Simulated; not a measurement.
# Simulated STM of Ir(100)-(2x1) missing row, part 2 of 3

Aim: Tersoff-Hamann images and vacuum spectra of Ir(100)-(2x1) missing row.

Plane-wave DFT, LDA, built-in PAW (the session's first sound run).

So far, work function, upper face (eV): step 2 (relaxing the slab) 5.44.

## 3. Band densities for the images

This step: plane-wave DFT, LDA, built-in PAW; Tersoff-Hamann images.

In the Tersoff-Hamann model the current follows the density of the states between the Fermi level and the bias, at the tip's place. That density is a faint tail, so the mesh is dense, empty bands are added and converged tightly, and narrow windows give the spectrum.

input.yaml reads:

```yaml
crystal:
  lattice:
    - [5.4305800795, 0.0, 0.0]
    - [0.0, 2.7152900398, 0.0]
    - [0.0, 0.0, 22.76]
  atoms:
    - { symbol: Ir, position: [0.25, 0.5, 0.3734622144] }
    - { symbol: Ir, position: [0.75, 0.5, 0.3734622144] }
    - { symbol: Ir, position: [0.0, 0.0, 0.4578207381] }
    - { symbol: Ir, position: [0.5, 0.0, 0.4578207381] }
    - { symbol: Ir, position: [0.263188741, 0.5, 0.5410910007] }
    - { symbol: Ir, position: [0.736811259, 0.5, 0.5410910007] }
    - { symbol: Ir, position: [0.0, 0.0, 0.6117272574] }
kpoints:
  mp_grid: { grid: [12, 22, 1] }
hamiltonian:
  xc: lda
scf:
  occupations: { method: fermi_dirac, width: 0.05 }
  convergence: { dr2_threshold: 1.0e-09 }
  n_extra_bands: 17
efield:
  axis: 3
  dipole_correction: true
  ramp_position: 0.97
  ramp_width: 0.06
output:
  band_densities:
    - { e_range: [-0.05, 0] }
    - { e_range: [-0.4, 0] }
    - { e_range: [-1.2, 0] }
    - { e_range: [0, 0.05] }
    - { e_range: [0, 0.4] }
    - { e_range: [0, 1.2] }
    - { e_range: [-2.0, -1.8] }
    - { e_range: [-1.8, -1.6] }
    - { e_range: [-1.6, -1.4] }
    - { e_range: [-1.4, -1.2] }
    - { e_range: [-1.2, -1.0] }
    - { e_range: [-1.0, -0.8] }
    - { e_range: [-0.8, -0.6] }
    - { e_range: [-0.6, -0.4] }
    - { e_range: [-0.4, -0.2] }
    - { e_range: [-0.2, 0.0] }
    - { e_range: [0.0, 0.2] }
    - { e_range: [0.2, 0.4] }
    - { e_range: [0.4, 0.6] }
    - { e_range: [0.6, 0.8] }
    - { e_range: [0.8, 1.0] }
    - { e_range: [1.0, 1.2] }
    - { e_range: [1.2, 1.4] }
    - { e_range: [1.4, 1.6] }
    - { e_range: [1.6, 1.8] }
    - { e_range: [1.8, 2.0] }
  band_residual_tolerance: 0.0001
  dos: { projected: true, e_range: [-5, 4] }
  write_potential: true
  write_density: true
  volumetric_format: npy
```

Launch:

```
$ dft run input.yaml --threads 2 --pin off --max-ram 3072MiB --backend cpu --events-out ev --progress --plain --runs-dir out
```

Numbers of over 12 decimals in the logs are rounded to 6 here.

Log:

```text
[...]
Crystal: 7 atoms, lattice volume = 335.610 Å³
Basis set: ecut = 420 eV, 6587 PW (Γ)
Bands: 77, of which v1, the nominal top of the filled ones, is band 60 counted from 1 (59 counted from 0)
Symmetry: 4 space group operations
[...]
k-points: 84 of 264
[...]
SCF iter   1: F=—  HF=-81636.774289 eV  |F-HF|=—  |Δ(HF+E_count)|=         —  Δρ=7.69e-3  dr2=6.98e-1  ethr=1.77e-3  p=0.051 e·Å  D=2.75e-2 V/Å  ΔV_dip=-0.63 eV  dr2_dipole=8.91e-4  V_vac-E_F(+/−)=4.92/5.55 eV  ⟨swp⟩=8.3  Hψ=29357  notcnv=0  defer=230
[...]
SCF iter  12: F=-81636.731036 eV  HF=-81636.731036 eV  |F-HF|=1.46e-11  |Δ(HF+E_count)|=   1.31e-9  Δρ=1.79e-7  dr2=1.78e-10  ethr=1.00e-12  p=0.033 e·Å  D=1.76e-2 V/Å  ΔV_dip=-0.40 eV  dr2_dipole=5.21e-12  V_vac-E_F(+/−)=5.46/5.86 eV  ⟨swp⟩=19.3  Hψ=26225  notcnv=0
SCF 1 converged in 12 iterations: F = -81636.731036 eV  dr2 = 1.78e-10
[...]
SCF converged after 12 iterations
Free energy (F): -81636.731036 eV
[...]
Internal energy: -81636.645010 eV  (E = F + TS)
E sigma→0 (E₀):  -81636.688023 eV
Entropy (-TS):   -0.086027 eV (-12.290 meV/atom)
Fermi energy:    3.487031 eV
Dipole field:    D = 0.017576 V/Å  (p = 0.032598 e·Å, saw-weighted, corrected)
Work function:   Φ+ = 5.4559 eV   Φ− = 5.8560 eV
[...]
--- Band table (eV; the first three rows and the last of 84) ---
  k-point 0: bands = [... 56 lower, 2.8784, 3.2574, 3.2667, 3.4339, 4.0090, 4.0576, 4.1679, 4.3270, ... 13 higher]
  k-point 1: bands = [... 56 lower, 2.9847, 3.0903, 3.2549, 3.6248, 3.6298, 3.9211, 4.0573, 4.2957, ... 13 higher]
  k-point 2: bands = [... 56 lower, 2.7381, 3.0724, 3.2101, 3.3832, 3.6967, 3.7240, 3.9194, 4.1733, ... 13 higher]
  k-point 83: bands = [... 56 lower, 3.3142, 3.4942, 3.8118, 4.3394, 4.4095, 4.5733, 4.7516, 6.7791, ... 13 higher]
--- Band densities, each state counted as filled ---
  window                                       electrons  max residual (eV)  cut levels
  e_range: [-0.05, 0]                           0.454545             4.8e-6           0
  e_range: [-0.4, 0]                            4.128788             4.8e-6           0
  e_range: [-1.2, 0]                           11.484848             4.8e-6           0
  e_range: [0, 0.05]                            0.598485             9.6e-6           0
  e_range: [0, 0.4]                             4.022727             4.0e-5           0
  e_range: [0, 1.2]                            10.757576             4.0e-5           0
  e_range: [-2, -1.8]                           1.939394             3.3e-6           0
  e_range: [-1.8, -1.6]                         1.939394             3.3e-6           0
  e_range: [-1.6, -1.4]                         1.583333             3.4e-6           0
  e_range: [-1.4, -1.2]                         1.757576             3.3e-6           0
  e_range: [-1.2, -1]                           1.962121             3.1e-6           0
  e_range: [-1, -0.8]                           1.734848             3.0e-6           0
  e_range: [-0.8, -0.6]                         1.393939             2.8e-6           0
  e_range: [-0.6, -0.4]                         2.265152             2.9e-6           0
  e_range: [-0.4, -0.2]                         1.992424             3.4e-6           0
  e_range: [-0.2, 0]                            2.136364             4.8e-6           0
  e_range: [0, 0.2]                             2.159091             4.0e-5           0
  e_range: [0.2, 0.4]                           1.863636             3.9e-5           0
  e_range: [0.4, 0.6]                           1.159091             3.4e-5           0
  e_range: [0.6, 0.8]                           1.522727             3.4e-5           0
  e_range: [0.8, 1]                             2.803030             3.4e-5           0
  e_range: [1, 1.2]                             1.250000             3.1e-5           0
  e_range: [1.2, 1.4]                           1.250000             3.3e-5           0
  e_range: [1.4, 1.6]                           0.924242             2.9e-5           0
  e_range: [1.6, 1.8]                           0.454545             3.1e-5           0
  e_range: [1.8, 2]                             0.462121             4.9e-5           0
```

It took 5 min on 2 threads of Arm Neoverse N1, shared host; peak memory 2.1 GiB; 10 min of CPU time.

In the SCF lines HF is the Harris–Foulkes energy and dr2 the Hartree energy of the density residual, in eV; the loop may stop once dr2 is under the threshold and the program's other checks hold. Hψ counts applications of the Hamiltonian.

This step gave:

```yaml
energy_at_zero_smearing: -81636.6880 eV
work_function_upper_face: 5.456 eV
work_function_lower_face: 5.856 eV
dipole_along_the_normal: 0.03260 e·Å
decay_constant_at_minus_0p05_v: 1.242 Å⁻¹
decay_constant_at_minus_0p4_v: 1.287 Å⁻¹
decay_constant_at_minus_1p2_v: 1.311 Å⁻¹
decay_constant_at_plus_0p05_v: 1.279 Å⁻¹
decay_constant_at_plus_0p4_v: 1.245 Å⁻¹
decay_constant_at_plus_1p2_v: 1.210 Å⁻¹
step_between_the_vacuum_levels: -0.4000 eV
```

Tip height over the top atom over a1 and a2. Constant current at the density 1.050e-07 e/Å^3, sample bias +0.05 V.

Ten even steps from '_' (4.70 Å) to '@' (5.17 Å):
```
@@@@@@%%##**==--..______..--==**##%%@@@@
@@@@@@%%##**==--..______..--==**##%%@@@@
@@@@@@%%##**==--..______..--==**##%%@@@@
@@@@@@%%##**==--..______..--==**##%%@@@@
@@@@@@%%##**==--..______..--==**##%%@@@@
@@@@@@%%##**==--..______..--==**##%%@@@@
@@@@@@%%##**==--..______..--==**##%%@@@@
@@@@@@%%##**==--..______..--==**##%%@@@@
@@@@@@%%##**==--..______..--==**##%%@@@@
@@@@@@%%##**==--..______..--==**##%%@@@@
@@@@@@%%##**==--..______..--==**##%%@@@@
@@@@@@%%##**==--..______..--==**##%%@@@@
@@@@@@%%##**==--..______..--==**##%%@@@@
@@@@@@%%##**==--..______..--==**##%%@@@@
@@@@@@%%##**==--..______..--==**##%%@@@@
@@@@@@%%##**==--..______..--==**##%%@@@@
@@@@@@%%##**==--..______..--==**##%%@@@@
@@@@@@%%##**==--..______..--==**##%%@@@@
@@@@@@%%##**==--..______..--==**##%%@@@@
@@@@@@%%##**==--..______..--==**##%%@@@@
```
Columns: a1 from 0 to 0.95; rows upwards: a2 from 0 to 0.95.

Tip height over the top atom over a1 and a2. Constant current at the density 2.444e-07 e/Å^3, sample bias -0.05 V.

Ten even steps from '0' (4.63 Å) to '9' (5.18 Å):
```
99987643100013467899
99987643100013467899
99987643100013467899
99987643100013467899
99987643100013467899
99987643100013467899
99987643100013467899
99987643100013467899
99987643100013467899
99987643100013467899
99987643100013467899
99987643100013467899
99987643100013467899
99987643100013467899
99987643100013467899
99987643100013467899
99987643100013467899
99987643100013467899
99987643100013467899
99987653100013567899
```
Columns: a1 from 0 to 0.95; rows upwards: a2 from 0 to 0.95.

Tip height over the top atom over a1 and a2. Constant current at the density 2.424e-04 e/Å^3, sample bias -0.4 V.

Ten even steps from '0' (1.67 Å) to '9' (3.32 Å):
```
99998765310135678999
99998765310135678999
99998764310134678999
99998764310134678999
99998764310134678999
99998764210124678999
99998764200024678999
99998764200024678999
99988764200024678899
99988764200024678899
99988764200024678899
99998764200024678999
99998764200024678999
99998764210124678999
99998764310134678999
99998764310134678999
99998764310134678999
99998765310135678999
99998765310135678999
99998765310135678999
```
Columns: a1 from 0 to 0.95; rows upwards: a2 from 0 to 0.95.

Tip height over the top atom over a1 and a2. Constant current at the density 2.025e-06 e/Å^3, sample bias -1.2 V.

Ten even steps from '_' (4.59 Å) to '@' (5.19 Å):
```
@@@@@@%%##**++--..______..--++**##%%@@@@
@@@@@@%%##**++--..______..--++**##%%@@@@
@@@@@@%%##**++--..______..--++**##%%@@@@
@@@@@@%%##**++--..______..--++**##%%@@@@
@@@@@@%%##**++--..______..--++**##%%@@@@
@@@@@@%%##**++--..______..--++**##%%@@@@
@@@@@@%%##**++--..______..--++**##%%@@@@
@@@@@@%%##**++--..______..--++**##%%@@@@
@@@@@@%%##**++--..______..--++**##%%@@@@
@@@@@@%%##**++--..______..--++**##%%@@@@
@@@@@@%%##**++--..______..--++**##%%@@@@
@@@@@@%%##**++--..______..--++**##%%@@@@
@@@@@@%%##**++--..______..--++**##%%@@@@
@@@@@@%%##**++--..______..--++**##%%@@@@
@@@@@@%%##**++--..______..--++**##%%@@@@
@@@@@@%%##**++--..______..--++**##%%@@@@
@@@@@@%%##**++--..______..--++**##%%@@@@
@@@@@@%%##**++--..______..--++**##%%@@@@
@@@@@@%%##**++--..______..--++**##%%@@@@
@@@@@@%%##**++--..______..--++**##%%@@@@
```
Columns: a1 from 0 to 0.95; rows upwards: a2 from 0 to 0.95.

Density over a1 and a2. Constant height 5 Å over the top atom, sample bias +0.4 V.

Ten even steps from '0' (0.53 × 1e-6 e/Å³) to '9' (1.22 × 1e-6 e/Å³):
```
99876431000001346789
99876431000001346789
99876431000001346789
99876431000001346789
99876431000001346789
99876431000001346789
99875431000001345789
99875431000001345789
99875421000001245789
99875421000001245789
99875421000001245789
99875431000001345789
99875431000001345789
99876431000001346789
99876431000001346789
99876431000001346789
99876431000001346789
99876431000001346789
99876431000001346789
99876431000001346789
```
Columns: a1 from 0 to 0.95; rows upwards: a2 from 0 to 0.95.

Local density of states 4 A over the top atom against energy, zero at the Fermi level; values in e/(Å³ eV):

| energy (eV) | mean over the cell | over Ir (atom 7) |
| --- | --- | --- |
| -1.90 | 2.7e-6 | 5.1e-6 |
| -1.70 | 2.7e-6 | 5.2e-6 |
| -1.50 | 2.5e-6 | 4.2e-6 |
| -1.30 | 3.2e-6 | 5.6e-6 |
| -1.10 | 1.0e-5 | 1.9e-5 |
| -0.90 | 9.8e-6 | 1.7e-5 |
| -0.70 | 5.4e-6 | 6.9e-6 |
| -0.50 | 2.1e-5 | 4.0e-5 |
| -0.30 | 3.4e-5 | 6.8e-5 |
| -0.10 | 6.1e-5 | 1.2e-4 |
| -0.03 | 6.0e-5 | 1.1e-4 |
| 0.03 | 2.7e-5 | 5.0e-5 |
| 0.10 | 3.0e-5 | 5.4e-5 |
| 0.30 | 2.2e-5 | 3.2e-5 |
| 0.50 | 1.6e-5 | 2.7e-5 |
| 0.70 | 3.3e-5 | 5.2e-5 |
| 0.90 | 3.9e-5 | 6.5e-5 |
| 1.10 | 2.8e-5 | 4.6e-5 |
| 1.30 | 3.0e-5 | 4.7e-5 |
| 1.50 | 3.2e-5 | 5.0e-5 |
| 1.70 | 3.8e-5 | 5.9e-5 |
| 1.90 | 5.3e-5 | 8.6e-5 |

States from -0.05 to 0 eV. Planar mean of the window's density against height over the top atom:

| height over the top atom (Å) | planar mean of the window's density (e/Å³) |
| --- | --- |
| 1.50 | 9.1e-4 |
| 1.75 | 5.7e-4 |
| 2.00 | 3.4e-4 |
| 2.25 | 2.0e-4 |
| 2.50 | 1.1e-4 |
| 2.75 | 6.3e-5 |
| 3.00 | 3.5e-5 |
| 3.25 | 1.9e-5 |
| 3.50 | 1.0e-5 |
| 3.75 | 5.6e-6 |
| 4.00 | 3.0e-6 |
| 4.25 | 1.6e-6 |
| 4.50 | 8.6e-7 |
| 4.75 | 4.6e-7 |
| 5.00 | 2.4e-7 |
| 5.25 | 1.3e-7 |
| 5.50 | 6.9e-8 |
| 5.75 | 3.7e-8 |
| 6.00 | 1.9e-8 |
| 6.25 | 1.0e-8 |
| 6.50 | 5.5e-9 |
| 6.75 | 2.9e-9 |
| 7.00 | 1.6e-9 |

Projected DOS per atom over height of the atomic layer and energy from the Fermi level. Layers: Ir2 Ir2 Ir2 Ir from below.

Ten even steps from '_' (0.13 states/eV) to '@' (2.00 states/eV), each cell a mean:
```
________
________
________
________
________
..____..
::--==--
##%%##**
----==++
%%++**%%
@@++++@@
##====**
%%==++%%
##====##
%%====##
%%====@@
**++++%%
##**++**
++++**==
==--**--
++++##%%
====****
```
Columns: height of the atomic layer (Å) from 8.5 to 13.9 (not evenly spaced); rows upwards: energy from the Fermi level (eV) from -4.97 to 3.92.

Band density in the ca plane at fractional y = 0.500, with atoms of Ir within 0.2 Å of it.

Ten steps, logarithmic in the rise over the least value, from '0' (0.00 × 1e-2 Å⁻³) to '9' (2.60 × 1e-2 Å⁻³), each cell a mean:
```
00000000001345543321233223443334454321000000
00000000012357877741232245775333444321000000
00000000012468999963112488886433333211000000
00000000012468899974112588888643222110000000
00000000012357898973122468877642211000000000
00000000001245665542333357655432110000000000
00000000001233321112332222233321100000000000
00000000001234443322332235434432100000000000
00000000001346777753223368866532111000000000
00000000012357899974112468888643221100000000
00000000012468999973112589887543322110000000
00000000012468989852122367885433333211000000
00000000001346655531232224664334444321000000
00000000001244432211122213432334554321000000
```
Columns run along c (16.0 Å, from fractional 0.13 to 0.83 of the cell), rows up along a (5.4 Å). Atoms in or near the plane, at fractional coordinates: Ir at (0.37, 0.25), Ir at (0.37, 0.75), Ir at (0.54, 0.26), Ir at (0.54, 0.74).

Band density in the ca plane at fractional y = 0.500, with atoms of Ir within 0.2 Å of it.

Ten steps, logarithmic in the rise over the least value, from '0' (0.00 Å⁻³) to '9' (0.27 Å⁻³), each cell a mean:
```
00000000001235554321232123543234554321000000
00000000001356777741121245775333443211000000
00000000001368999973111488886433332210000000
00000000002368999984102588888632221100000000
00000000001357888863112368888632110000000000
00000000001245666532222246655431100000000000
00000000001234443222332112234321000000000000
00000000001234554322232234444421000000000000
00000000001346777752122357877532100000000000
00000000001357889974112478888642111000000000
00000000002368999974101589887532222110000000
00000000001357888862111367785333333210000000
00000000001245666531232134664234444321000000
00000000001234443212232223442234554321000000
```
Columns run along c (16.0 Å, from fractional 0.13 to 0.83 of the cell), rows up along a (5.4 Å). Atoms in or near the plane, at fractional coordinates: Ir at (0.37, 0.25), Ir at (0.37, 0.75), Ir at (0.54, 0.26), Ir at (0.54, 0.74).

Band density in the ca plane at fractional y = 0.500, with atoms of Ir within 0.2 Å of it.

Values in Å⁻³, 8 rows by 16 columns, each cell a mean:
```
0.00 0.00 0.00 0.00 0.05 0.15 0.07 0.02 0.02 0.08 0.04 0.05 0.03 0.01 0.00 0.00
0.00 0.00 0.00 0.01 0.13 0.50 0.41 0.01 0.09 0.32 0.15 0.03 0.02 0.00 0.00 0.00
0.00 0.00 0.00 0.01 0.10 0.37 0.32 0.01 0.07 0.28 0.18 0.01 0.00 0.00 0.00 0.00
0.00 0.00 0.00 0.00 0.04 0.09 0.04 0.02 0.02 0.06 0.04 0.01 0.00 0.00 0.00 0.00
0.00 0.00 0.00 0.00 0.04 0.15 0.07 0.02 0.03 0.12 0.07 0.01 0.00 0.00 0.00 0.00
0.00 0.00 0.00 0.01 0.12 0.47 0.44 0.01 0.09 0.33 0.22 0.02 0.01 0.00 0.00 0.00
0.00 0.00 0.00 0.01 0.11 0.40 0.28 0.01 0.06 0.25 0.10 0.03 0.02 0.00 0.00 0.00
0.00 0.00 0.00 0.00 0.04 0.09 0.04 0.02 0.01 0.05 0.03 0.05 0.04 0.01 0.00 0.00
```
Columns run along c (16.0 Å, from fractional 0.13 to 0.83 of the cell), rows up along a (5.4 Å). Atoms in or near the plane, at fractional coordinates: Ir at (0.37, 0.25), Ir at (0.37, 0.75), Ir at (0.54, 0.26), Ir at (0.54, 0.74).

By hand: a state at energy E under a flat barrier decays with κ = 0.512 √(barrier in eV) Å⁻¹. For the window at +0.05 V the mean barrier is 5.46 − (+0.03) = 5.43 eV, so κ = 1.19 Å⁻¹ for states at the zone centre; the fit gives 1.28 Å⁻¹. It is larger, as for states with momentum along the surface, which decay faster.

Over the biases and setpoints the corrugation runs from 0.35 to 1.6 Å.

## 4. A changed input

A run with a changed input: it repeats the earlier run that gave the images with kpoints.mp_grid.grid from [12, 22, 1] to [3, 6, 1]; its output block differs too.

input.yaml, the sections that differ from step 3:

```yaml
kpoints:
  mp_grid: { grid: [3, 6, 1] }
output:
  band_densities: [{ e_range: [-0.4, 0] }, { e_range: [0, 0.4] }]
  write_potential: true
  write_density: true
  volumetric_format: npy
# crystal, hamiltonian, scf, efield: as in step 3
```

Log:

```text
[...]
Crystal: 7 atoms, lattice volume = 335.610 Å³
Basis set: ecut = 420 eV, 6587 PW (Γ)
Bands: 77, of which v1, the nominal top of the filled ones, is band 60 counted from 1 (59 counted from 0)
Symmetry: 4 space group operations
[...]
k-points: 8 of 18
[...]
SCF iter   1: F=—  HF=-81636.623115 eV  |F-HF|=—  |Δ(HF+E_count)|=         —  Δρ=7.96e-3  dr2=6.84e-1  ethr=1.77e-3  p=0.051 e·Å  D=2.75e-2 V/Å  ΔV_dip=-0.63 eV  dr2_dipole=8.53e-2  V_vac-E_F(+/−)=4.91/5.53 eV  ⟨swp⟩=8.9  Hψ=2764  notcnv=0  defer=20
[...]
SCF iter  11: F=-81636.589947 eV  HF=-81636.589947 eV  |F-HF|=1.31e-10  |Δ(HF+E_count)|=   3.29e-9  Δρ=2.04e-7  dr2=2.96e-10  ethr=1.00e-12  p=0.040 e·Å  D=2.18e-2 V/Å  ΔV_dip=-0.50 eV  dr2_dipole=2.22e-11  V_vac-E_F(+/−)=5.26/5.76 eV  ⟨swp⟩=14.8  Hψ=2221  notcnv=0
SCF 1 converged in 11 iterations: F = -81636.589947 eV  dr2 = 2.96e-10
[...]
SCF converged after 11 iterations
Free energy (F): -81636.589947 eV
[...]
Internal energy: -81636.503652 eV  (E = F + TS)
E sigma→0 (E₀):  -81636.546800 eV
Entropy (-TS):   -0.086295 eV (-12.328 meV/atom)
Fermi energy:    3.586300 eV
Dipole field:    D = 0.021841 V/Å  (p = 0.040509 e·Å, saw-weighted, corrected)
Work function:   Φ+ = 5.2592 eV   Φ− = 5.7563 eV
[...]
--- Band table (eV; the first three rows and the last of 8) ---
  k-point 0: bands = [... 56 lower, 2.9713, 3.3368, 3.3380, 3.5433, 4.1199, 4.1563, 4.2375, 4.3891, ... 13 higher]
  k-point 1: bands = [... 56 lower, 2.5574, 3.0809, 3.2869, 3.4616, 3.6941, 3.8471, 3.9885, 4.3350, ... 13 higher]
  k-point 2: bands = [... 56 lower, 3.1640, 3.3888, 3.6650, 3.7269, 3.9008, 4.3034, 4.4968, 4.6781, ... 13 higher]
  k-point 7: bands = [... 56 lower, 3.4193, 3.8286, 3.8399, 4.4022, 4.4695, 4.5566, 4.9178, 6.6893, ... 13 higher]
--- Band densities, each state counted as filled ---
  window                                       electrons  max residual (eV)  cut levels
  e_range: [-0.4, 0]                            3.555556             3.2e-6           0
  e_range: [0, 0.4]                             5.555556             4.8e-5           0
```

The job ended after 25 s (2 threads; peak memory 0.63 GiB; 47 s of CPU time).

| quantity | this run | earlier run | difference |
| --- | --- | --- | --- |
| work function, upper face (eV) | 5.259 | 5.456 | -0.20 |
| work function, lower face (eV) | 5.756 | 5.856 | -0.100 |
| dipole along the normal (e·Å) | 0.04051 | 0.03260 | 0.0079 |
| decay constant at -0.4 V (Å⁻¹) | 1.312 | 1.287 | 0.024 |
| decay constant at +0.4 V (Å⁻¹) | 1.224 | 1.245 | -0.021 |
| corrugation at +0.4 V, setpoint from 3 Å (Å) | 0.9487 | 0.9289 | 0.020 |

What moves beyond 0.01 in its unit (for the dipole 0.5 % and 5e-5 e·Å, for corrugations under 0.1 Å a tenth of their size): dipole along the normal (+0.00791 e·Å), work function, upper face (-0.197 eV), work function, lower face (-0.0996 eV), decay constant at -0.4 V (+0.0244 Å⁻¹) and decay constant at +0.4 V (-0.0215 Å⁻¹), among others.

The change shows in the results, which are not taken further.

[end of part 2 of 3]

[Logs are printed without paths, hosts, clocks, repeated set-up lines and the standing remarks that a program may print on its own settings, such as how far it seeks lower states.]

[Hosts, paths, dates, database ids (printed as entryN), source tags and the programs' standing remarks are cut or masked in the printed files.]
